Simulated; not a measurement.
## CsNa (built on the sites of a database entry of LiAg): phonons up a ladder of methods

Wanted: the same phonon run on CsNa (built on the sites of a database entry of LiAg) at several levels of theory.

Calculated with an electronic-structure code; DFT PBEsol, scalar-relativistic, plane waves, PAW, in the first sound run; inputs show where later runs differ.

Report form: the programs' logs are mostly left out.

The structure was built from a prototype and need not be the compound's stable phase.

**1. Set-up**

It takes space group Pm-3m (No. 221, cubic). Conventional cell: a = 4.494 Å, b = 4.494 Å, c = 4.494 Å, α = 90.00°, β = 90.00°, γ = 90.00°. Nearest to Cs lie 8 Na at 3.89 Å. Na has 8 Cs at 3.89 Å nearest. Farther neighbours are not listed.

Structure file:

```cif
data_structure
_symmetry_space_group_name_H-M 'P 1'
_symmetry_Int_Tables_number 1
_cell_length_a 4.4945
_cell_length_b 4.4945
_cell_length_c 4.4945
_cell_angle_alpha 90.000
_cell_angle_beta 90.000
_cell_angle_gamma 90.000
_cell_volume 90.79
loop_
_atom_site_label
_atom_site_type_symbol
_atom_site_fract_x
_atom_site_fract_y
_atom_site_fract_z
_atom_site_occupancy
Cs1 Cs 0.00000 0.00000 0.00000 1
Na2 Na 0.50000 0.50000 0.50000 1
```

**2. Bringing the structure to rest, k-mesh 10×10×10**

The cell and atoms are relaxed, since residual forces and stress would shift the frequencies.

File input.yaml:

```yaml
crystal:
  lattice:
    - [4.49449, 0.0, 0.0]
    - [0.0, 4.49449, 0.0]
    - [0.0, 0.0, 4.49449]
  atoms:
    - { symbol: Cs, position: [0.0, 0.0, 0.0] }
    - { symbol: Na, position: [0.5, 0.5, 0.5] }
kpoints:
  mp_grid: { grid: [10, 10, 10] }
hamiltonian:
  xc: pbesol
scf:
  occupations: { method: gaussian, width: 0.1 }
output:
  forces: true
  stress: true
  eigenvalues: true
  write_density: true
  write_potential: true
  elf: true
  volumetric_format: npy
relax:
  adjacent_minimum: "off"
  f_tol: 0.005
  max_steps: 80
  cell: { stress_tol: 0.05 }
```

On the command line:

```
$ dft run input.yaml --threads 8 --pin off --max-ram 14336MiB --backend cpu --events-out ev --progress --plain --runs-dir out
```

Run time: 5.8 s. Hardware: 8 threads of Arm Neoverse V2, shared host; peak memory 0.54 GiB; 39 s of CPU time.

Relaxation path:

```
step  energy less that of the first step (eV)  largest force component (eV/Å)  pressure (GPa)  volume (Å³)
   1                                   0.0000                          0.0000            2.56        90.79
   2                                  -0.0908                          0.0000            1.87        97.40
   3                                  -0.2071                          0.0000            0.77       111.99
   4                                  -0.2417                          0.0000            0.10       125.23
   5                                  -0.2424                          0.0000            0.00       127.39
  6*                                  -0.2512                          0.0000            0.15       127.39
   7                                  -0.2532                          0.0000            0.04       130.81
   8                                  -0.2534                          0.0000            0.00       132.26
  9*                                  -0.2534                          0.0000            0.00       132.26
```

Relaxation steps marked * repeat the geometry before them on a plane-wave basis chosen anew for their cell, so energy and pressure can jump there.

The run keeps the 48 symmetry operations that it works with, so distortions that break them were not tested.

```
     cell as run  before  after   change
           a (Å)   4.494  5.095  +13.4 %
           b (Å)   4.494  5.095  +13.4 %
           c (Å)   4.494  5.095  +13.4 %
volume (Å³/atom)   45.40  66.13  +45.7 %
```

The relaxed structure:

```xyz
2
Lattice="5.0949 0.0000 0.0000 0.0000 5.0949 0.0000 0.0000 0.0000 5.0949" Properties=species:S:1:pos:R:3 pbc="T T T"
Cs    0.0000    0.0000    0.0000
Na    2.5475    2.5475    2.5475
```

This step gave:

```yaml
pressure: 0.001388 GPa
volume_per_atom: 66.13 Å³
gap_on_the_k_mesh: 0 eV
```

Valence density in the ac plane at fractional y = 0.500, with atoms of Na within 0.2 Å of it. It is the smooth field of the valence electrons, not physical close to the nuclei.

Ten steps, logarithmic in the rise over the least value, from '0' (0 e/Å³) to '9' (17 e/Å³), each cell a mean:
```
00000000000000
00000000000000
00000000000000
00000000000000
00000134200000
00000489620000
00001599730000
00000267510000
00000011100000
00000000000000
00000000000000
00000000000000
00000000000000
```
Columns run along a (5.1 Å), rows up along c (5.1 Å). Atoms in or near the plane, at fractional coordinates: Na at (0.50, 0.50).

Electrostatic potential energy in the ac plane at fractional y = 0.500, with atoms of Na within 0.2 Å of it. With pseudopotentials it is smooth inside the atoms' cores, unlike the true potential.

Values in eV, 13 rows by 14 columns, each cell a mean:
```
  4   4   4   5   5   5   5   5   5   5   5   5   4   4
  4   4   5   5   5   5   5   5   5   5   5   5   5   4
  5   5   5   5   4   4   3   3   4   4   4   5   5   5
  5   5   5   4   3   2   0   0   1   2   4   4   5   5
  5   5   4   3   1  -3 -11 -15  -7   0   3   4   5   5
  5   5   4   3  -1 -14 -41 -44 -30  -5   1   4   5   5
  5   5   4   3  -1 -18 -44 -44 -36  -7   1   4   5   5
  5   5   4   3   0  -7 -27 -34 -17  -3   2   4   5   5
  5   5   5   4   2   0  -3  -4  -1   1   3   4   5   5
  5   5   5   4   4   3   2   2   3   3   4   5   5   5
  5   5   5   5   5   4   4   4   4   4   5   5   5   5
  4   4   5   5   5   5   5   5   5   5   5   5   4   4
  4   4   4   5   5   5   5   5   5   5   5   5   4   4
```
Columns run along a (5.1 Å; values clipped at the 3rd and 97th percentile), rows up along c (5.1 Å). Atoms in or near the plane, at fractional coordinates: Na at (0.50, 0.50).

ELF in the ac plane at fractional y = 0.500, with atoms of Na within 0.2 Å of it. It is the smooth field of the valence electrons, not physical close to the nuclei.

Values, 13 rows by 14 columns, each cell a mean:
```
0.04 0.05 0.10 0.21 0.37 0.51 0.58 0.60 0.56 0.45 0.30 0.15 0.07 0.04
0.07 0.09 0.18 0.33 0.49 0.59 0.61 0.60 0.60 0.56 0.42 0.25 0.13 0.08
0.15 0.21 0.34 0.48 0.49 0.34 0.21 0.19 0.26 0.42 0.51 0.42 0.27 0.17
0.31 0.39 0.51 0.46 0.19 0.05 0.04 0.05 0.04 0.09 0.31 0.52 0.46 0.34
0.47 0.54 0.56 0.25 0.05 0.15 0.43 0.50 0.31 0.07 0.10 0.42 0.58 0.50
0.56 0.61 0.51 0.14 0.08 0.46 0.54 0.44 0.58 0.26 0.05 0.30 0.61 0.58
0.57 0.62 0.50 0.12 0.11 0.52 0.44 0.27 0.56 0.32 0.05 0.27 0.61 0.60
0.52 0.58 0.54 0.18 0.06 0.33 0.58 0.58 0.52 0.16 0.07 0.35 0.60 0.55
0.40 0.47 0.55 0.36 0.09 0.05 0.17 0.22 0.11 0.05 0.18 0.49 0.53 0.43
0.22 0.29 0.43 0.51 0.35 0.14 0.07 0.06 0.09 0.22 0.45 0.49 0.36 0.25
0.10 0.14 0.25 0.41 0.53 0.53 0.46 0.43 0.49 0.55 0.49 0.33 0.19 0.11
0.05 0.07 0.13 0.26 0.43 0.56 0.62 0.63 0.60 0.51 0.35 0.19 0.09 0.05
0.03 0.04 0.09 0.19 0.34 0.48 0.56 0.57 0.53 0.42 0.27 0.13 0.06 0.04
```
Columns run along a (5.1 Å), rows up along c (5.1 Å). Atoms in or near the plane, at fractional coordinates: Na at (0.50, 0.50).

In this step the volume went from 45.40 to 66.13 Å³/atom.

**3. Bringing the structure to rest, k-mesh 8×8×8**

The relaxation is repeated from its end, on the mesh and smearing that suit the cell and gap now reached.

input.yaml, the sections that differ from step 2:

```yaml
crystal:
  lattice:
    - [5.0949359992, 0.0, 0.0]
    - [0.0, 5.0949359992, 0.0]
    - [0.0, 0.0, 5.0949359992]
  atoms:
    - { symbol: Cs, position: [0.0, 0.0, 0.0] }
    - { symbol: Na, position: [0.5, 0.5, 0.5] }
kpoints:
  mp_grid: { grid: [8, 8, 8] }
output:
  forces: true
  stress: true
  eigenvalues: true
# hamiltonian, scf, relax: as in step 2
```

Run time: 1.2 s. Hardware: 8 threads; peak memory 0.49 GiB; 7.3 s of CPU time.

Little changed from the start: no atom moved by 0.005 Å and no cell edge by 0.1 %.

Numbers from this step:

- pressure: 0.004121 GPa

In this step the volume went from 66.13 to 66.13 Å³/atom.

**4. Relaxing to small forces for the phonons**

Phonons need a cell at rest on their own settings, so the relaxation is repeated with tight tolerances on forces and stress on the k mesh and occupations of the first response run.

input.yaml, the sections that differ from step 3:

```yaml
scf:
  occupations: { method: methfessel_paxton, width: 0.2 }
relax:
  adjacent_minimum: "off"
  f_tol: 0.001
  max_steps: 60
  cell: { stress_tol: 0.01 }
# crystal, kpoints, hamiltonian, output: as in step 3
```

Run time: 1.3 s. Hardware: 8 threads; peak memory 0.48 GiB; 7.6 s of CPU time.

Little changed from the start: no atom moved by 0.005 Å and no cell edge by 0.1 %.

Numbers from this step:

```yaml
pressure: 0.003302 GPa
```

The forces vanish by symmetry and the pressure is 0.003 GPa, within the tolerances set. The cell now holds 66.13 Å³/atom.

**5. Phonons at this level, spin none, level PBEsol, PAW**

Phonons at the base level, against which the other rungs are read.

input.yaml, the sections that differ from step 4:

```yaml
output:
  eigenvalues: true
phonons:
  method: dfpt
  qmesh: [2, 2, 2]
  temperatures: { t_max: 1000, t_step: 50 }
  qpath:
    path:
      - [[0.0, 0.0, 0.0], [0.0, 0.5, 0.0], [0.5, 0.5, 0.0], [0.0, 0.0, 0.0], [0.5, 0.5, 0.5], [0.0, 0.5, 0.0]]
      - [[0.5, 0.5, 0.5], [0.5, 0.5, 0.0]]
    npoints: 10
# crystal, kpoints, hamiltonian, scf: as in step 4
# relax: removed
```

Run time: 21 s. Hardware: 8 threads; peak memory 0.96 GiB.

This step gave:

| Item | Value |
| --- | --- |
| sum-rule residual before enforcement | 1.45e-5 eV/Å² |
| lowest frequency on the path | -5.431 cm⁻¹ |
| point group | m-3m |
| highest frequency on the path or at a solved wavevector | 79.9 cm⁻¹ |
| highest optical mode at the zone centre (no LO-TO term) | 79.88 cm⁻¹ |
| lowest optical zone-centre mode | 79.88 cm⁻¹ |
| lowest mode on the q mesh (acoustic modes at Γ apart) | 3.36 cm⁻¹ |

Patterns of degenerate modes are one choice out of their space. Modes at Γ, with each element's share of the kinetic energy:

```
mode  frequency (cm⁻¹)  symmetry  Cs %  Na %
   1               0.0  acoustic    85    15
   2               0.0  acoustic    85    15
   3               0.0  acoustic    85    15
   4              79.9       T1u    15    85
   5              79.9       T1u    15    85
   6              79.9       T1u    15    85
```

Displacements in mode 6 (79.9 cm⁻¹), the largest set to 1:
```
Cs1 -0.17  0.00  0.00
Na2  1.00  0.00  0.00
```

Interpolated from a 2×2×2 q mesh. The phonon branches at the labelled points (cm⁻¹):

```csv
point,branch 1,branch 2,branch 3,branch 4,branch 5,branch 6
Γ,0,0,0,80,80,80
halfway,20,20,22,68,77,77
X,29,29,39,50,74,74
halfway,15,28,28,63,72,76
M,3,3,26,70,70,78
halfway,-5,24,35,64,74,76
Γ,0,0,0,80,80,80
halfway,23,23,32,68,71,71
R,42,42,42,61,61,61
halfway,17,30,35,64,68,73
X,29,29,39,50,74,74
jump to R,42,42,42,61,61,61
halfway,27,27,35,67,67,70
M,3,3,26,70,70,78
```

Acoustic zeros apart, the lowest mode solved is real, 3.4 cm⁻¹.

**6. Relaxation at the next level, spin none, level LDA, PAW**

LDA is the simplest rung. It overbinds, so a smaller cell is to be expected. The cell is relaxed at this level first, starting from the base cell; the level goes from PBEsol, PAW to LDA, PAW.

This step: DFT LDA, scalar-relativistic, plane waves, PAW.

input.yaml, the sections that differ from step 5:

```yaml
hamiltonian:
  xc: lda
output:
  forces: true
  stress: true
  eigenvalues: true
relax:
  adjacent_minimum: "off"
  f_tol: 0.001
  max_steps: 60
  cell: { stress_tol: 0.01 }
# crystal, kpoints, scf: as in step 5
# phonons: removed
```

It took 3.1 s on 8 threads; peak memory 0.47 GiB; 20 s of CPU time.

Relaxation path:

```csv
step,energy less that of the first step (eV),largest force component (eV/Å),pressure (GPa),volume (Å³)
1,0.0000,0.0000,-0.38,132.26
2,-0.0036,0.0000,-0.34,130.68
3,-0.0167,0.0000,0.07,117.34
4,-0.0170,0.0000,-0.01,119.28
5,-0.0170,0.0000,0.00,119.06
6*,-0.0169,0.0000,0.00,119.06
```

Relaxation steps marked * repeat the geometry before them on a plane-wave basis chosen anew for their cell, so energy and pressure can jump there.

The run keeps the 48 symmetry operations that it works with, so distortions that break them were not tested.

| conventional cell, symmetrised | before | after | change |
| --- | --- | --- | --- |
| a (Å) | 5.095 | 4.919 | -3.4 % |
| b (Å) | 5.095 | 4.919 | -3.4 % |
| c (Å) | 5.095 | 4.919 | -3.4 % |
| volume (Å³/atom) | 66.13 | 59.53 | -10.0 % |

Final coordinates:

```cif
data_structure
_symmetry_space_group_name_H-M 'P 1'
_symmetry_Int_Tables_number 1
_cell_length_a 4.9195
_cell_length_b 4.9195
_cell_length_c 4.9195
_cell_angle_alpha 90.000
_cell_angle_beta 90.000
_cell_angle_gamma 90.000
_cell_volume 119.06
loop_
_atom_site_label
_atom_site_type_symbol
_atom_site_fract_x
_atom_site_fract_y
_atom_site_fract_z
_atom_site_occupancy
Cs1 Cs 0.00000 0.00000 0.00000 1
Na2 Na 0.50000 0.50000 0.50000 1
```

Numbers from this step:

```yaml
pressure: 9.24e-4 GPa
volume_per_atom: 59.53 Å³
```

The volume is 59.53 Å³/atom, -10.0 % against the base level.

The cell shrank by 10.0 % in volume.

**7. Phonons at this level, spin none, level LDA, PAW**

Phonons at this level's own cell.

File input.yaml:

```yaml
crystal:
  lattice:
    - [4.9194598378, 0.0, 0.0]
    - [0.0, 4.9194598378, 0.0]
    - [0.0, 0.0, 4.9194598378]
  atoms:
    - { symbol: Cs, position: [0.0, 0.0, 0.0] }
    - { symbol: Na, position: [0.5, 0.5, 0.5] }
kpoints:
  mp_grid: { grid: [8, 8, 8] }
hamiltonian:
  xc: lda
scf:
  occupations: { method: methfessel_paxton, width: 0.2 }
output:
  eigenvalues: true
phonons:
  method: dfpt
  qmesh: [2, 2, 2]
  temperatures: { t_max: 1000, t_step: 50 }
  qpath:
    path:
      - [[0.0, 0.0, 0.0], [0.0, 0.5, 0.0], [0.5, 0.5, 0.0], [0.0, 0.0, 0.0], [0.5, 0.5, 0.5], [0.0, 0.5, 0.0]]
      - [[0.5, 0.5, 0.5], [0.5, 0.5, 0.0]]
    npoints: 10
```

It took 19 s on 8 threads; peak memory 0.86 GiB.

Patterns of degenerate modes are one choice out of their space. Modes at Γ, with each element's share of the kinetic energy:

```
mode  frequency (cm⁻¹)  symmetry  Cs %  Na %
   1               0.0  acoustic    85    15
   2               0.0  acoustic    85    15
   3               0.0  acoustic    85    15
   4              85.6       T1u    15    85
   5              85.6       T1u    15    85
   6              85.6       T1u    15    85
```

The highest optical mode at the zone centre (no LO-TO term) is 85.6 cm⁻¹, +5.8 cm⁻¹ against the base run, at a volume -10.0 % from the base. Acoustic zeros apart, the lowest mode solved is slightly imaginary, 5.1i cm⁻¹, too near zero to call.

**8. Relaxation at the next level, spin none, level PBE, PAW**

PBE is the common GGA; it tends to give cells a little large. The cell is relaxed at this level first, starting from the base cell; the level goes from PBEsol, PAW to PBE, PAW.

This step: DFT PBE, scalar-relativistic, plane waves, PAW.

input.yaml, the sections that differ from step 7:

```yaml
crystal:
  lattice:
    - [5.0949359992, 0.0, 0.0]
    - [0.0, 5.0949359992, 0.0]
    - [0.0, 0.0, 5.0949359992]
  atoms:
    - { symbol: Cs, position: [0.0, 0.0, 0.0] }
    - { symbol: Na, position: [0.5, 0.5, 0.5] }
hamiltonian:
  xc: pbe
output:
  forces: true
  stress: true
  eigenvalues: true
relax:
  adjacent_minimum: "off"
  f_tol: 0.001
  max_steps: 60
  cell: { stress_tol: 0.01 }
# kpoints, scf: as in step 7
# phonons: removed
```

The job ended after 2.7 s (8 threads; peak memory 0.51 GiB).

Relaxation path:

```csv
step,energy less that of the first step (eV),largest force component (eV/Å),pressure (GPa),volume (Å³)
1,0.0000,0.0000,0.23,132.26
2,-0.0013,0.0000,0.20,133.23
3,-0.0058,0.0000,0.01,140.17
4,-0.0058,0.0000,0.00,140.67
5*,-0.0059,0.0000,0.00,140.67
```

Relaxation steps marked * repeat the geometry before them on a plane-wave basis chosen anew for their cell, so energy and pressure can jump there.

The run keeps the 48 symmetry operations that it works with, so distortions that break them were not tested.

```csv
"conventional cell, symmetrised",before,after,change
a (Å),5.095,5.201,+2.1 %
b (Å),5.095,5.201,+2.1 %
c (Å),5.095,5.201,+2.1 %
volume (Å³/atom),66.13,70.33,+6.4 %
```

Final coordinates:

```cif
data_structure
_symmetry_space_group_name_H-M 'P 1'
_symmetry_Int_Tables_number 1
_cell_length_a 5.2008
_cell_length_b 5.2008
_cell_length_c 5.2008
_cell_angle_alpha 90.000
_cell_angle_beta 90.000
_cell_angle_gamma 90.000
_cell_volume 140.67
loop_
_atom_site_label
_atom_site_type_symbol
_atom_site_fract_x
_atom_site_fract_y
_atom_site_fract_z
_atom_site_occupancy
Cs1 Cs 0.00000 0.00000 0.00000 1
Na2 Na 0.50000 0.50000 0.50000 1
```

The volume is 70.33 Å³/atom, +6.4 % against the base level.

The cell grew by 6.4 % in volume.

**9. Phonons at this level, spin none, level PBE, PAW**

File input.yaml:

```yaml
crystal:
  lattice:
    - [5.2007554403, 0.0, 0.0]
    - [0.0, 5.2007554403, 0.0]
    - [0.0, 0.0, 5.2007554403]
  atoms:
    - { symbol: Cs, position: [0.0, 0.0, 0.0] }
    - { symbol: Na, position: [0.5, 0.5, 0.5] }
kpoints:
  mp_grid: { grid: [8, 8, 8] }
hamiltonian:
  xc: pbe
scf:
  occupations: { method: methfessel_paxton, width: 0.2 }
output:
  eigenvalues: true
phonons:
  method: dfpt
  qmesh: [2, 2, 2]
  temperatures: { t_max: 1000, t_step: 50 }
  qpath:
    path:
      - [[0.0, 0.0, 0.0], [0.0, 0.5, 0.0], [0.5, 0.5, 0.0], [0.0, 0.0, 0.0], [0.5, 0.5, 0.5], [0.0, 0.5, 0.0]]
      - [[0.5, 0.5, 0.5], [0.5, 0.5, 0.0]]
    npoints: 10
```

Elapsed: 22 s, on 8 threads; peak memory 1 GiB.

Patterns of degenerate modes are one choice out of their space. Modes at Γ, with each element's share of the kinetic energy:

```csv
mode,frequency (cm⁻¹),symmetry,Cs %,Na %
1,0.0,acoustic,85,15
2,0.0,acoustic,85,15
3,0.0,acoustic,85,15
4,75.5,T1u,15,85
5,75.5,T1u,15,85
6,75.5,T1u,15,85
```

The highest optical mode at the zone centre (no LO-TO term) is 75.5 cm⁻¹, -4.3 cm⁻¹ against the base run, at a volume +6.4 % from the base. Acoustic zeros apart, the lowest mode solved is real, 8.5 cm⁻¹.

**10. Relaxation at the next level, spin none, level PBE+D4, PAW**

PBE is the common GGA; it tends to give cells a little large. A dispersion correction is added, which pulls weakly bound parts together and so changes the cell and the soft modes. The cell is relaxed at this level first, starting from the base cell; the level goes from PBEsol, PAW to PBE+D4, PAW. More than one thing changes, so a shift can't be laid on one alone.

This step: DFT PBE+D4, scalar-relativistic, plane waves, PAW.

File input.yaml:

```yaml
crystal:
  lattice:
    - [5.0949359992, 0.0, 0.0]
    - [0.0, 5.0949359992, 0.0]
    - [0.0, 0.0, 5.0949359992]
  atoms:
    - { symbol: Cs, position: [0.0, 0.0, 0.0] }
    - { symbol: Na, position: [0.5, 0.5, 0.5] }
kpoints:
  mp_grid: { grid: [8, 8, 8] }
hamiltonian:
  xc: pbe
  dispersion: d4
scf:
  occupations: { method: methfessel_paxton, width: 0.2 }
output:
  forces: true
  stress: true
  eigenvalues: true
relax:
  adjacent_minimum: "off"
  f_tol: 0.001
  max_steps: 60
  cell: { stress_tol: 0.01 }
```

It took 2.7 s on 8 threads; peak memory 0.51 GiB; 18 s of CPU time.

The steps of the relaxation:

```
step  energy less that of the first step (eV)  largest force component (eV/Å)  pressure (GPa)  volume (Å³)
   1                                   0.0000                          0.0000            0.16       132.26
   2                                  -0.0006                          0.0000            0.14       132.92
   3                                  -0.0027                          0.0000            0.01       137.69
   4                                  -0.0027                          0.0000            0.00       137.92
  5*                                  -0.0027                          0.0000            0.00       137.92
```

Relaxation steps marked * repeat the geometry before them on a plane-wave basis chosen anew for their cell, so energy and pressure can jump there.

The run keeps the 48 symmetry operations that it works with, so distortions that break them were not tested.

```
conventional cell, symmetrised  before  after  change
                         a (Å)   5.095  5.167  +1.4 %
                         b (Å)   5.095  5.167  +1.4 %
                         c (Å)   5.095  5.167  +1.4 %
              volume (Å³/atom)   66.13  68.96  +4.3 %
```

The relaxed structure:

```xyz
2
Lattice="5.1667 0.0000 0.0000 0.0000 5.1667 0.0000 0.0000 0.0000 5.1667" Properties=species:S:1:pos:R:3 pbc="T T T"
Cs    0.0000    0.0000    0.0000
Na    2.5834    2.5834    2.5834
```

The volume is 68.96 Å³/atom, +4.3 % against the base level.

The cell grew by 4.3 % in volume.

(Part 1 of 2 ends here.)

[Logs are printed without paths, hosts, clocks, repeated set-up lines and the standing remarks that a program may print on its own settings, such as how far it seeks lower states.]

[Hosts, paths, dates, database ids (printed as entryN), source tags and the programs' standing remarks are cut or masked in the printed files.]
